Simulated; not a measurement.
# Racah parameters and Slater integrals of the Pd d shell in a model of cubic CsPdCl₃

Many-electron models of a d shell often take their whole Coulomb interaction from three numbers, as if the ion were a free atom. In a crystal this is an assumption. We test it for Pd in a model cell of CsPdCl₃, a hypothetical ideal cubic perovskite relaxed without spin polarisation. The interactions come from constrained RPA, which leaves out the screening by the states kept in the model, here Pd d and Cl p. Do they obey the relations of a spherical atom, and what Slater integrals do they give?

## From a sphere to three numbers

Let all five d orbitals share one radial function $R(r)$. The expansion of $1/r_{12}$ in spherical harmonics then separates angles from radii. A product of two d harmonics contains only the even orders $k=0,2,4$ that can contribute, so three radial integrals remain:

$$F^k=\frac{e^2}{4\pi\varepsilon_0}\int_0^\infty\!\!\int_0^\infty \frac{r_<^k}{r_>^{k+1}}\,R^2(r_1)R^2(r_2)\,r_1^2r_2^2\,dr_1dr_2 .$$

Screening replaces $r_<^k/r_>^{k+1}$ by another function of $r_1$ and $r_2$. The three-parameter form survives if the screened interaction is unchanged when both electrons are rotated together about the nucleus. This and the common radial function are the two approximations.

Racah's combinations are

$$A=F^0-\frac{F^4}{9},\qquad B=\frac{F^2}{49}-\frac{5F^4}{441},\qquad C=\frac{35F^4}{441}.$$

For real orbitals the angular integrals give

$$J_{x^2-y^2,xy}=C,\qquad J_{z^2,xz}=B+C,$$

$$J_{xy,xz}=J_{x^2-y^2,xz}=3B+C,\qquad J_{z^2,xy}=J_{z^2,x^2-y^2}=4B+C,$$

$$U_{m,m}=A+4B+3C,\qquad U'_{m,m'}=U_{m,m}-2J_{m,m'} .$$

Cubic symmetry alone ties the exchange elements between an $e_g$ and a $t_{2g}$ orbital to two numbers. We use these two as input. The elements within each set are then free to test the sphere.

## The numbers

| quantity | symbol | value | unit | origin |
| --- | --- | --- | --- | --- |
| exchange element between x²−y² and xy | $J_{x^2-y^2,xy}$ | 0.358 | eV | computed [1] |
| exchange element between z² and xy | $J_{z^2,xy}$ | 0.599 | eV | computed [1] |
| direct element within one t₂g orbital | $U_{xy,xy}$ | 6.317 | eV | computed [1] |
| bare direct element within a t₂g orbital, a measure of its compactness | $V_{xy,xy}$ | 17.30 | eV | computed [1] |
| the same within an e_g orbital | $V_{z^2,z^2}$ | 17.72 | eV | computed [1] |

[1] Computed: unnamed code, constrained RPA on LDA, plane waves, PAW.

The exchange elements give

$$C=J_{x^2-y^2,xy}=0.358\ \text{eV},$$

$$B=\frac{J_{z^2,xy}-J_{x^2-y^2,xy}}{4}=\frac{0.599-0.358}{4}=0.0602\ \text{eV}.$$

The direct element fixes the third parameter:

$$A=U_{xy,xy}-4B-3C=6.317-4\times0.0602-3\times0.358=5.002\ \text{eV}.$$

Inverting Racah's definitions, we find

$$F^4=\frac{441\,C}{35}=\frac{441\times0.358}{35}=4.51\ \text{eV},$$

$$F^2=49B+7C=49\times0.0602+7\times0.358=5.46\ \text{eV},$$

$$F^0=A+\frac{F^4}{9}=5.002+\frac{4.51}{9}=5.50\ \text{eV},$$

$$\frac{F^4}{F^2}=\frac{4.51}{5.46}=0.826 .$$

The predictions for the $t_{2g}$ orbitals are

$$J_{xy,xz}=3B+C=3\times0.0602+0.358=0.539\ \text{eV},$$

$$U'_{xy,xz}=U_{xy,xy}-2J_{xy,xz}=6.317-2\times0.539=5.239\ \text{eV}.$$

For the $e_g$ orbitals they are

$$J_{z^2,x^2-y^2}=4B+C=4\times0.0602+0.358=0.599\ \text{eV},$$

$$U_{z^2,z^2}=A+4B+3C=5.002+4\times0.0602+3\times0.358=6.317\ \text{eV}.$$

These last two results return input values. Their content is that a sphere makes $J_{z^2,x^2-y^2}$ equal to $J_{z^2,xy}$, and $U$ equal on all five orbitals.

The Slater-averaged Hund coupling is

$$J_S=\frac{F^2+F^4}{14}=\frac{5.46+4.51}{14}=0.712\ \text{eV}.$$

It equals $\tfrac75$ of the mean exchange over the ten orbital pairs. It must not be confused with Kanamori's $J$ of the $t_{2g}$ shell, which is $3B+C$.

| quantity | model | reference value | unit | model less reference |
| --- | --- | --- | --- | --- |
| exchange between t₂g orbitals | 0.539 | 0.525 (a) | eV | +0.014 (+2.7 %) |
| exchange between e_g orbitals | 0.599 | 0.619 (a) | eV | −0.020 (−3.2 %) |
| direct element between t₂g orbitals | 5.239 | 5.257 (a) | eV | −0.018 (−0.3 %) |
| direct element within an e_g orbital | 6.317 | 6.511 (a) | eV | −0.19 (−3.0 %) |

(a) Full calculation, as in [1].

## What breaks the sphere

The reference elements come from the same constrained RPA calculation as the inputs, so the comparison tests the spherical form and not the accuracy of the interactions. The relations hold to about 3 %, but the misses are larger than the rounding.

The bare elements show one cause. With a common radial function they would be equal, yet $V_{z^2,z^2}/V_{xy,xy}=17.72/17.30=1.024$. The $e_g$ orbitals are the more compact ones, although they point at the anions. A plausible reason is that the Cl p states have orbitals of their own in this model, so that mixing with them need not spread the d orbitals.

Screening reduces the direct element to nearly the same fraction, roughly 0.37, in both sets: the ratios are $6.317/17.30$ for $t_{2g}$ and $6.511/17.72$ for $e_g$. The bare difference of 0.42 eV, reduced by this fraction, accounts for roughly 0.15 eV of the 0.19 eV miss in $U_{z^2,z^2}$. The small remainder reflects the slightly weaker screening within the $e_g$ orbitals.

Compactness also gives the signs of the exchange misses. If an orbital shrinks uniformly, its Coulomb integrals grow as the inverse of its length. An exchange element between the two sets contains the product of both radial functions, and to first order it behaves as if both had the mean size. Our inputs are of this kind. They should therefore overestimate exchange within $t_{2g}$ and underestimate it within $e_g$, each by about 1 %. This argument covers less than half of the misses. We conjecture that the rest comes from differences in orbital shape and from screening that depends on direction in the crystal.

The close value of $U'_{xy,xz}$ owes something to cancellation. The error of $J_{xy,xz}$ enters with a factor of $-2$, about −0.03 eV, and a departure of about +0.01 eV from the relation $U'=U-2J$ offsets part of it.

## How firm are the Slater integrals?

The separate values of $F^2$ and $F^4$ are much less certain than the 3 % suggests. Had we taken $B$ from the exchange elements within the two sets, it would have been $0.619-0.525=0.094$ eV. Then $C$ would be roughly 0.24 eV and $F^4/F^2$ about one half. Ratios usual for atomic d shells, roughly 0.6 to 0.7, lie between the two choices. Screening also plays a part: the bare elements of the same orbitals give a lower ratio for either choice, so screening reduces $F^2$ more strongly than $F^4$.

The average $J_S$ is firm. Six of the ten pairs join $e_g$ to $t_{2g}$ and are reproduced by construction, while the errors of the other four partly cancel. Using the calculated elements would change $J_S$ by only a few meV. $F^0$ follows the direct element one to one, and starting from the $e_g$ value would raise it by 0.19 eV.

For this model, then, the spherical form is a fair approximation to the interaction elements, but it does not fix a unique pair $F^2$, $F^4$. Pd²⁺ has eight d electrons by formal count, which half fill the $e_g$ orbitals in a cubic field. Where their spin state matters, the calculated $e_g$ elements are the better input.

## Range of validity

- **Temperature and structure:** Temperature matters mainly through the structure. Tilts or a distortion towards the square-planar coordination that Pd²⁺ favours lower the site symmetry, and more independent elements are then needed.
- **Size:** The form suits a bulk-like site. At a surface or in a very thin film, screening becomes one-sided and the elements must be calculated for each site.
- **Doping:** The relations survive doping as long as the orbitals stay compact and nearly alike. The values of the parameters may still change with the screening.
- **Coupling to the anions:** In a model with d orbitals only, the anion tails belong to the d orbitals and the common radial function becomes a poorer assumption. The full set of elements allowed by cubic symmetry then replaces $A$, $B$ and $C$.

Wall times in the study that this comes from, which may hold more runs than are used here (LDA, CsPdCl3, 5 atoms, cutoff 420 eV), all on 4 threads of AMD EPYC 7R43 (Zen 3), shared host:

| run | k-mesh | screening k-mesh | wall time |
| --- | --- | --- | --- |
| cell relaxation | 4×4×4 | – | 6.3 s |
| SCF and constrained RPA | 6×6×6 | 4×4×4 | 14 min |
